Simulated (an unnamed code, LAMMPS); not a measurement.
# Glassy 71SiO2-29K2O (mol %) (144 atoms) in motion, part 2 of 2

How do the atoms of glassy 71SiO2-29K2O (mol %) (144 atoms) move, and what local order do they keep?

unnamed code; Kohn-Sham DFT, PBE, PAW (set soft_2), plane waves.

The cell: 34 Si, 28 K and 82 O. The quench rate of 10 K/ps is orders of magnitude faster than experiment. The network of bonds at the start is that of the classical potential that made the cell. Only the Γ point is sampled, in a cell whose shortest periodic width is 13 Å.

So far. Step 3 (Dynamics at 600 K): Over the second half of 67 fs the temperature averages 634 K with swings of 54 K r.m.s. The conserved energy stays within 0.075 meV/atom, peak to peak. From first frame to last K has the largest mean square displacement, 0.13 Å² at the end; the farthest move is 0.65 Å. The count of bonds goes from 261 in the first frame to 260 in the last, by one set of cutoffs: 15 pairs passed out of them and 14 came within.

**4. Local order late in the run**

The g(r) is a mean over the second half; what follows it is taken at the last frame.

Density 2.42 g/cm³, 16.02 Å³ an atom.

Mean of 18 frames. Pair distribution functions g(r), in bins of 0.2 Å:

```csv
r (Å),total,O-O,O-Si,O-K,Si-Si,Si-K,K-K
1.40,0.02,0.00,0.09,0.00,0.00,0.00,0.00
1.60,3.58,0.00,13.30,0.00,0.00,0.00,0.00
1.80,0.83,0.00,3.08,0.00,0.00,0.00,0.00
2.00,0.00,0.00,0.00,0.00,0.00,0.00,0.00
2.20,0.00,0.00,0.00,0.00,0.00,0.00,0.00
2.40,0.29,0.45,0.00,0.67,0.00,0.00,0.00
2.60,1.82,3.96,0.00,2.44,0.00,0.00,0.00
2.80,1.56,3.17,0.00,2.29,0.37,0.02,0.09
3.00,0.66,0.38,0.05,1.02,3.13,0.39,2.33
3.20,0.84,0.42,0.23,1.01,4.04,0.96,2.75
3.40,0.92,0.56,0.81,0.91,1.11,2.12,1.71
3.60,0.86,0.51,1.01,0.85,0.12,1.89,1.35
3.80,1.08,0.82,1.44,0.67,0.16,2.59,0.98
4.00,1.18,0.75,1.83,1.04,0.16,1.79,0.95
4.20,1.23,0.90,2.27,0.72,0.52,1.07,0.96
4.40,1.02,0.98,1.35,0.88,0.79,0.64,0.92
4.60,0.88,1.08,0.64,0.96,1.17,0.44,0.95
4.80,1.00,1.28,0.66,0.95,1.88,0.64,1.00
5.00,1.16,1.58,0.72,1.19,1.62,0.65,1.10
5.20,1.04,1.17,0.82,1.24,1.38,0.76,0.57
5.40,0.95,0.98,0.78,1.21,1.11,0.71,0.75
5.60,0.86,0.77,0.89,1.02,0.79,0.73,1.08
5.80,0.93,0.84,1.08,0.82,1.10,0.92,0.91
6.00,0.94,0.95,1.01,0.84,0.39,1.24,0.93
6.20,1.01,0.88,1.24,1.02,0.59,1.14,0.81
6.40,1.06,0.98,1.25,0.91,0.93,1.25,1.08
```

Bonds by pair of elements; cutoffs follow the first minimum of g(r), held within bounds set by covalent radii, and pairs that aren't listed don't count as bonded:

```csv
pair A-B,cutoff (Å),bonds,mean length (Å),spread (Å),shortest (Å),B about A,A about B
O-Si,2.16,136,1.63,0.063,1.49,1.66,4
O-K,3.15,124,2.77,0.178,2.41,1.51,4.43
```

How many atoms have how many bonded neighbours:

```csv
element,mean,2,3,4,5,6,7
K,4.43,1,3,13,6,4,1
O,3.17,20,36,18,8,0,0
Si,4,0,0,34,0,0,0
```

Bond angles, per cent of each kind in bins of 5°:

```csv
angle (°),O-K-O,O-Si-O,K-O-Si,K-O-K,Si-O-Si
50–55,5.7,0.0,0.0,0.0,0.0
55–60,5.7,0.0,0.0,0.0,0.0
60–65,1.8,0.0,0.0,1.0,0.0
65–70,1.8,0.0,0.6,14.1,0.0
70–75,2.6,0.0,1.2,16.2,0.0
75–80,5.7,0.0,0.0,8.1,0.0
80–85,6.6,0.0,2.5,7.1,0.0
85–90,7.0,0.0,8.6,4.0,0.0
90–95,6.1,2.0,9.2,7.1,0.0
95–100,7.0,7.3,11.0,3.0,0.0
100–105,7.0,16.7,13.5,5.1,0.0
105–110,4.8,26.5,9.8,6.1,0.0
110–115,5.2,27.0,8.6,2.0,0.0
115–120,5.2,15.7,5.5,4.0,0.0
120–125,5.2,3.9,9.8,4.0,1.8
125–130,4.8,1.0,4.9,6.1,5.6
130–135,4.4,0.0,4.9,3.0,16.7
135–140,1.8,0.0,2.5,3.0,9.3
140–145,2.6,0.0,1.2,2.0,5.6
145–150,1.3,0.0,0.6,2.0,13.0
150–155,2.2,0.0,1.8,0.0,13.0
155–160,2.6,0.0,1.2,0.0,13.0
160–165,1.8,0.0,1.8,2.0,9.3
165–170,0.4,0.0,0.6,0.0,9.3
170–175,0.9,0.0,0.0,0.0,3.7
```

Bond angles (no mean is given where the spread exceeds 20°):

```csv
angle,count,mean (°),spread (°)
O-K-O,229,-,-
O-Si-O,204,109,6.7
K-O-Si,163,110,19.4
K-O-K,99,-,-
Si-O-Si,54,148,13.7
```

Oxygen atoms by the number of network formers (Si, P, Ge, B, Al, As, Ga) bound to them:

```csv
network formers bound to O,O atoms,per cent
0,0,0
1,28,34.1
2,54,65.9
```

Network units: each former by its oxygen neighbours and how many of them bridge to another former:

```csv
former,O neighbours,bridging O,atoms
Si,4,2,6
Si,4,3,16
Si,4,4,12
```

Bond length by coordination (bonds to H left out):

```csv
element,coordination,atoms,mean bond length (Å)
K,2,1,2.53
K,3,3,2.73
K,4,13,2.75
K,5,6,2.77
K,6,4,2.82
K,7,1,2.82
O,2,20,1.67
O,3,36,2.07
O,4,18,2.4
O,5,8,2.54
```

Rings of the network by King's shortest-path rule, up to 12 atoms, one path for each pair of neighbours; H, halogens, alkali and alkaline-earth atoms are left out, and the last column divides by all other atoms, bonded or not:

```csv
ring size (atoms),rings,per network atom
8,3,0.026
10,8,0.069
12,11,0.095
```

For some of the pairs, g(r) has its first main peak near 2.7 Å (O-O), 1.6 Å (O-Si), 2.7 Å (O-K), 3.1 Å (Si-Si) and 3.2 Å (K-K). Counting bonds as in the table, 46 % of K atoms have 4, 44 % of O atoms have 3 and all Si atoms have 4 bonded neighbours. 66 % of the oxygens bridge two formers (Si) and 34 % are non-bridging. The commonest Si unit has 4 oxygens, 3 of them shared with other formers (16 of 34 atoms). Rings of 12 atoms are the most common (50 % of those counted); sizes run from 8 to 12, where the search stops.

**5. Single point at the last frame**

The last frame is solved again with fuller output, to read the electronic structure of a thermally displaced geometry.

Contents of input.yaml:

```yaml
crystal:
  lattice:
    - [13.21447, 0.0, 0.0]
    - [0.0, 13.21447, 0.0]
    - [0.0, 0.0, 13.21447]
  atoms:
    - { symbol: Si, position: [0.19969, 0.55803, 0.25367] }
    - { symbol: Si, position: [0.3354, 0.35833, 0.29221] }
    - { symbol: Si, position: [0.4318, 0.43863, 0.6775] }
    - { symbol: Si, position: [0.91087, 0.77351, 0.03245] }
    - { symbol: Si, position: [0.72713, 0.69568, 0.79624] }
    - { symbol: Si, position: [0.35937, 0.03357, 0.09438] }
    - { symbol: Si, position: [0.49846, 0.08954, 0.66412] }
    - { symbol: Si, position: [0.53981, 0.30042, 0.17898] }
    - { symbol: Si, position: [0.26443, 0.60131, 0.66741] }
    - { symbol: Si, position: [0.43111, 0.00779, 0.32137] }
    - { symbol: Si, position: [0.30547, 0.3199, 0.51879] }
    - { symbol: Si, position: [0.93497, 0.80952, 0.81111] }
    - { symbol: Si, position: [0.46579, 0.76989, 0.35597] }
    - { symbol: Si, position: [0.67479, 0.5147, 0.14654] }
    - { symbol: Si, position: [0.14316, 0.23232, 0.31807] }
    - { symbol: Si, position: [0.5343, 0.79651, 0.9216] }
    - { symbol: Si, position: [0.56589, 0.71682, 0.1365] }
    - { symbol: Si, position: [0.49851, 0.2662, 0.82608] }
    - { symbol: Si, position: [0.2148, 0.03423, 0.42781] }
    - { symbol: Si, position: [0.64162, 0.13494, 0.32867] }
    - { symbol: Si, position: [0.02441, 0.60143, 0.71733] }
    - { symbol: Si, position: [0.26095, 0.67989, 0.45158] }
    - { symbol: Si, position: [0.58752, 0.0018, 0.00174] }
    - { symbol: Si, position: [0.96787, 0.39494, 0.85209] }
    - { symbol: Si, position: [0.8348, 0.99293, 0.29567] }
    - { symbol: Si, position: [0.33266, 0.72751, 0.84505] }
    - { symbol: Si, position: [0.72742, 0.86058, 0.13139] }
    - { symbol: Si, position: [0.65634, 0.20782, 0.54627] }
    - { symbol: Si, position: [0.81854, 0.56526, 0.95942] }
    - { symbol: Si, position: [0.96602, 0.145, 0.15958] }
    - { symbol: Si, position: [0.08416, 0.37489, 0.49047] }
    - { symbol: Si, position: [0.9211, 0.56735, 0.50945] }
    [... 106 atom lines left out ...]
    - { symbol: O, position: [0.27765, 0.95577, 0.07387] }
    - { symbol: O, position: [0.81753, 0.76313, 0.81733] }
    - { symbol: O, position: [0.79588, 0.89538, 0.22823] }
    - { symbol: O, position: [0.28705, 0.2269, 0.58905] }
    - { symbol: O, position: [0.80928, 0.83862, 0.04572] }
    - { symbol: O, position: [0.46231, 0.01859, 0.02411] }
kpoints:
  mp_grid: { grid: [1, 1, 1] }
hamiltonian:
  xc: pbe
scf:
  occupations: { method: fixed }
output:
  forces: true
  stress: true
  populations: true
  dos:
    method: { smearing: { sigma: 0.15 } }
    de: 0.1
    projected: { site_lists: { K: [K], O: [O], Si: [Si] } }
  eigenvalues: true
  write_density: true
  write_potential: true
  volumetric_format: npy
```

Launch:

```console
$ dft run input.yaml --threads 4 --pin off --max-ram 8192MiB --backend cpu --events-out ev --progress --plain --runs-dir out
```

Numbers of over 12 decimals in the logs are rounded to 6 here.

The program printed:

```text
[...]
Crystal: 144 atoms, lattice volume = 2307.540 Å³
Basis set: ecut = 420 eV, 45025 PW (Γ), exchange–correlation on 180×180×180 points (8 copies of the dense FFT grid, shifted against one another)
Bands: 584, of which v1, the nominal top of the filled ones, is band 440 counted from 1 (439 counted from 0)
Symmetry: 1 space group operations
[...]
k-points: 1
[...]
SCF iter   1: F=—  HF=-111346.327415 eV  |F-HF|=—  |Δ(HF+E_count)|=         —  Δρ=1.78e-3  dr2=1.01e-1  ethr=1.77e-3  ⟨swp⟩=4.0  Hψ=2271  notcnv=0  defer=140
[...]
SCF iter   9: F=-111346.323937 eV  HF=-111346.323937 eV  |F-HF|=2.09e-8  |Δ(HF+E_count)|=   2.05e-7  Δρ=1.51e-6  dr2=5.71e-8  ethr=1.14e-11  ⟨swp⟩=20.0  Hψ=6136  notcnv=0
SCF 1 converged in 9 iterations: F = -111346.323937 eV  dr2 = 5.71e-8
[...]
SCF converged after 9 iterations
Free energy (F): -111346.323937 eV
[...]
Internal energy: -111346.323937 eV  (E = F + TS)
E sigma→0 (E₀):  -111346.323937 eV
Fermi energy:    4.147337 eV
[...]
--- Forces (eV/Å), atoms counted from 1 ---
  atom   1  Si     0.29794385     0.77124098     1.03701817
  atom   2  Si    -2.60006504    -0.81064683     0.12911654
  atom   3  Si    -2.25572182     0.13249952    -1.51266939
  atom   4  Si     1.96629509     3.24351634    -2.08499557
  atom   5  Si    -3.87836107    -2.52515269     1.24333796
  atom   6  Si     1.49091357     1.96898696    -0.17625438
  atom   7  Si     1.00249675     2.63455879    -3.35228532
  atom   8  Si     0.13266701     2.49837579     0.43126387
  atom   9  Si     1.78108533    -0.17932128     0.20406490
  atom  10  Si    -0.97263588    -0.27710760     2.55072474
  atom  11  Si     2.08482603     4.42857617     0.17839177
  atom  12  Si    -0.37444434    -4.55214834     2.34741838
  atom  13  Si     2.32269419    -0.71657813    -1.89116428
  atom  14  Si    -1.22169214     0.64959214     0.30955502
[...]
atom 143  O     -0.92718060    -0.14180493    -0.76827583
  atom 144  O      1.26254637     0.11787243     0.58032227
  max |Σ_I F_I| component: 2.69e-5 eV/Å
--- Stress (GPa, compression-positive) ---
        2.694184       0.531095       0.921788
        0.531095       4.831201       0.616073
        0.921788       0.616073       4.812988
  P = ⅓ Tr σ = 4.1128 GPa (41.128 kbar)
--- Band table (eV) ---
[...]
--- Löwdin populations: 144 sites ---
  site symbol       q [e]
     0     Si      2.4077
     1     Si      2.2400
     2     Si      2.3539
[...]
143      O      6.8089
  spilling = 0.010986 (of n_electrons = 880.000000)
```

Elapsed: 75 s, on 4 threads of Arm Neoverse V2, shared host; peak memory 3.4 GiB.

Read from the output:

```
free energy                                      : -111346.3239 eV
free energy per atom                             : -773.2384 eV/atom
SCF cycles                                       : 9
pressure                                         : 4.113 GPa
r.m.s. force component                           : 1.327 eV/Å
longest force                                    : 6.201 eV/Å
Fermi energy                                     : 4.147 eV
gap (highest filled to lowest empty level) : 2.892 eV
spilling of the projection                       : 0.01099
```

Neighbours are counted within 2.16 Å (O-Si), 3.15 Å (O-K), the cutoffs taken from the dynamics.

Length of the force by element and coordination:

```csv
element,coordination,atoms,mean length of the force (eV/Å),spread,least,most
K,all,28,0.463,0.194,0.230,0.966
K,2,1,0.498,0,0.498,0.498
K,3,3,0.478,0.136,0.353,0.667
K,4,13,0.432,0.174,0.230,0.866
K,5,6,0.417,0.0968,0.274,0.509
K,6,4,0.616,0.328,0.254,0.966
K,7,1,0.439,0,0.439,0.439
O,all,82,1.85,1.14,0.266,5.58
O,2,20,1.70,1.12,0.266,5.18
O,3,36,1.94,1.21,0.533,5.58
O,4,18,1.97,1.04,0.865,4.85
O,5,8,1.58,0.989,0.579,3.10
Si,all,34,3.01,1.30,0.692,6.20
```

Löwdin charges by element and coordination (they lack the spilled electrons, 0.067 e an atom on average):

```csv
element,coordination,atoms,mean charge (e),spread,least,most
K,all,28,0.868,0.0084,0.853,0.888
K,2,1,0.868,0,0.868,0.868
K,3,3,0.869,0.0076,0.859,0.877
K,4,13,0.867,0.0092,0.853,0.888
K,5,6,0.862,0.004,0.858,0.869
K,6,4,0.875,0.0041,0.871,0.881
K,7,1,0.880,0,0.880,0.880
O,all,82,-0.875,0.085,-1.05,-0.774
O,2,20,-0.811,0.0372,-0.960,-0.774
O,3,36,-0.842,0.0559,-1.00,-0.797
O,4,18,-0.953,0.0653,-1.04,-0.828
O,5,8,-1.00,0.0319,-1.05,-0.95
Si,all,34,1.68,0.0576,1.58,1.78
```

Density of states as counts of states in windows of 1 eV (from the Fermi level), total and the larger projections:

```csv
from (eV),to (eV),total,O p,Si p
-10,-9,16.6,11.2,1.3
-9,-8,18.9,13.4,2.3
-8,-7,28.0,20.8,4.6
-7,-6,29.3,22.3,5.6
-6,-5,28.0,22.5,3.4
-5,-4,67.1,57.0,4.9
-4,-3,88.5,78.1,4.1
-3,-2,83.7,77.0,2.5
-2,-1,82.9,77.2,2.3
-1,0,38.2,36.3,0.6
0,1,1.6,1.6,0.0
1,2,0.0,0.0,0.0
2,3,1.4,0.0,0.0
3,4,3.6,0.2,0.1
4,5,16.7,1.3,1.4
```

With fixed occupations the program's Fermi level is the highest filled level; weight inside the gap is the broadening of levels at its edges.

Between -26 and -10 eV lie 341 more states.

The stored curve holds about 824 of the 880 electrons; the rest, give or take the few that broadening carries across the Fermi level, lie in deeper levels below its range.

The levels nearest the highest filled one (over half full), pooled over k-points and spins:

```csv
level less the highest filled one (eV),occupation
-0.397,2
-0.317,2
-0.308,2
-0.211,2
-0.197,2
0,2
2.89,0
3.70,0
3.99,0
4.06,0
4.25,0
4.32,0
```

Electrostatic potential energy in the ab plane at fractional z = 0.239, with atoms of Si and K and O within 0.2 Å of it. With pseudopotentials it is smooth inside the atoms' cores, unlike the true potential.

Ten even steps from '0' (-38 eV) to '9' (10 eV), each cell a mean:
```
9875578999999888889999999999875568999
9887788999999999999999999998522689999
9998899987678999999999999998200699999
9999999862014799999999999999756999999
9999999851003799999999999999999999999
9999999986457899843589999999999999999
9999999999999999710179999999999998888
8999999999999999965699999999999875446
7899998888999999999999999999999851002
7999973125899999999999999987899862003
9997640002799999999999999710289987667
9961144235568999999999999721389998889
9984478885005999999999999998999987788
8999999998547889999999999999999852126
8999999999865577458999999999998720004
8999999998753462003777899999999852236
9999999621477787446546789999999988889
9988888621599999988764248999999999999
8312678888999999999871005999999999999
7101688999999999999997458999999999888
8778999999999999999999888899999999888
9999999999999989999999888999999985358
9999999999997314899999999999988860017
9987789999997203788999999999875565469
```
Columns run along a (13.2 Å; values clipped at the 3rd and 97th percentile), rows up along b (13.2 Å). Atoms in or near the plane, at fractional coordinates: Si at (0.20, 0.56), K at (0.93, 0.62), K at (0.92, 0.39), O at (0.61, 0.23), O at (0.06, 0.19), O at (0.92, 0.06), O at (0.73, 0.54), O at (0.45, 0.35), O at (0.49, 0.73), O at (0.80, 0.90).

Valence density in the ab plane at fractional z = 0.239, with atoms of Si and K and O within 0.2 Å of it. It is the smooth field of the valence electrons, not physical close to the nuclei.

Values in e/Å³, 13 rows by 16 columns, each cell a mean:
```
0.1 0.7 0.4 0.0 0.0 0.2 0.4 0.1 0.0 0.0 0.0 0.1 1.2 0.9 0.2 0.1
0.0 0.1 0.0 0.2 1.3 0.5 0.1 0.2 0.0 0.0 0.0 0.3 3.3 2.0 0.1 0.0
0.0 0.0 0.0 0.6 3.1 1.3 0.1 0.5 0.4 0.1 0.2 0.2 0.2 0.1 0.0 0.0
0.0 0.0 0.0 0.1 0.3 0.1 0.2 3.1 3.0 0.2 0.1 0.1 0.0 0.0 0.1 0.2
0.2 0.0 0.1 0.6 0.5 0.1 0.0 0.3 0.3 0.1 0.0 0.1 0.1 0.1 2.2 2.6
0.2 0.7 0.6 0.3 0.4 0.1 0.0 0.0 0.0 0.0 0.2 2.7 1.8 0.1 1.1 1.3
0.3 2.8 1.4 0.4 2.6 1.2 0.1 0.0 0.0 0.0 0.2 1.8 1.2 0.1 0.2 0.1
0.1 0.2 0.1 0.1 1.1 0.7 0.4 0.7 0.1 0.1 0.1 0.1 0.0 0.3 2.7 2.0
0.1 0.0 0.1 0.9 0.9 0.3 1.6 4.1 0.6 0.2 0.1 0.0 0.0 0.2 1.6 1.1
0.5 0.8 0.3 2.4 2.0 0.1 0.2 0.4 0.4 2.7 1.4 0.1 0.0 0.0 0.1 0.1
2.6 3.7 0.3 0.1 0.1 0.0 0.0 0.0 0.2 2.2 1.3 0.1 0.0 0.0 0.1 0.2
0.3 0.3 0.0 0.0 0.0 0.2 0.4 0.1 0.1 0.1 0.1 0.3 0.3 0.2 1.5 1.1
0.1 0.3 0.1 0.0 0.1 1.7 3.1 0.3 0.1 0.0 0.0 0.2 0.3 0.4 2.9 2.0
```
Columns run along a (13.2 Å), rows up along b (13.2 Å). Atoms in or near the plane, at fractional coordinates: Si at (0.20, 0.56), K at (0.93, 0.62), K at (0.92, 0.39), O at (0.61, 0.23), O at (0.06, 0.19), O at (0.92, 0.06), O at (0.73, 0.54), O at (0.45, 0.35), O at (0.49, 0.73), O at (0.80, 0.90).

Mean Löwdin charges: K +0.87, O -0.87, Si +1.68 e (they miss 1.1 % of the electrons, so they add up to more than the cell's charge).

The surroundings of O95, which has 2 bonded neighbours where the commonest count for O is 3, nearest first, numbered as they follow in the input and with coordinates relative to it.

```csv
atom,x,y,z,distance (Å),bonds,Löwdin charge (e),Fx,Fy,Fz (eV/Å)
O95,0.00,0.00,0.00,0.00,2,-0.80,-0.04,-0.86,-0.67
Si20,-1.33,0.77,0.38,1.59,4,1.77,-1.78,0.23,-2.12
Si25,1.22,-1.10,-0.05,1.65,4,1.67,0.36,1.17,-3.72
O137,-0.92,1.55,1.64,2.44,3,-0.84,0.88,1.80,1.07
O94,2.39,-0.26,-0.94,2.58,3,-0.83,-1.72,-2.44,2.01
O141,0.70,-2.39,-0.94,2.67,3,-0.82,-0.40,0.41,0.31
O92,1.77,-1.61,1.27,2.71,3,-0.97,0.54,-1.39,2.78
O89,-1.80,1.97,-0.69,2.76,3,-0.80,0.86,-0.35,-0.89
O87,-2.72,-0.01,0.58,2.78,2,-0.78,-1.06,-1.91,-0.15
K61,2.27,0.46,2.41,3.34,3,0.88,0.18,0.64,0.00
K45,-1.04,-1.65,3.01,3.59,2,0.87,-0.06,-0.03,-0.49
O77,-1.33,-1.87,-2.77,3.60,2,-0.81,-0.12,1.35,1.27
Si30,2.95,0.91,-1.85,3.60,4,1.58,2.87,0.73,-2.79
Si27,-0.20,-2.85,-2.22,3.62,4,1.78,3.10,5.22,-1.28
O68,2.01,2.08,-2.24,3.66,3,-1.00,-1.27,1.68,0.48
```

The column of bonds counts only the pairs O-Si within 2.16 Å, O-K within 3.15 Å; other neighbours, such as metal atoms beside each other in a compound, aren't counted, and periodic images can show an atom twice.

**6. Summary of results**

```yaml
mean_temperature_second_half: 634 K
temperature_swing_second_half: 53.83 K
slope_of_the_conserved_energy_against_time_by_least_squares: 0.0144 meV/atom/ps
free_energy_per_atom: -773.2384 eV/atom
pressure: 4.113 GPa
r_m_s_force_component: 1.327 eV/Å
spacing_of_highest_filled_and_lowest_empty_level: 2.892 eV
wall_time_of_the_2_dft_runs: 30 min
```

**Reading.** Over the second half of 67 fs the temperature averages 634 K with swings of 54 K r.m.s. The conserved energy stays within 0.075 meV/atom, peak to peak. The count of bonds goes from 261 in the first frame to 260 in the last, by one set of cutoffs: 15 pairs passed out of them and 14 came within. The run spans 0.07 ps, too short for its means to be equilibrium values. Counting bonds as in the table, 46 % of K atoms have 4, 44 % of O atoms have 3 and all Si atoms have 4 bonded neighbours. 66 % of the oxygens bridge two formers (Si) and 34 % are non-bridging. Between filled and empty levels lie 2.89 eV (at Γ alone); a semilocal functional tends to put such gaps too low. In a disordered cell it changes from sample to sample, and tail or defect levels can set it.

What to keep in mind: The starting topology of bonds comes from the classical model; in DFT 15 of its 261 bonded pairs passed out of the cutoffs and 14 came within them. The pressure of 4.1 GPa is that of one thermal frame at a volume set beforehand, without the kinetic term.

[Logs are printed without paths, hosts, clocks, repeated set-up lines and the standing remarks that a program may print on its own settings, such as how far it seeks lower states.]

[Hosts, paths, dates, database ids (printed as entryN), source tags and the programs' standing remarks are cut or masked in the printed files.]
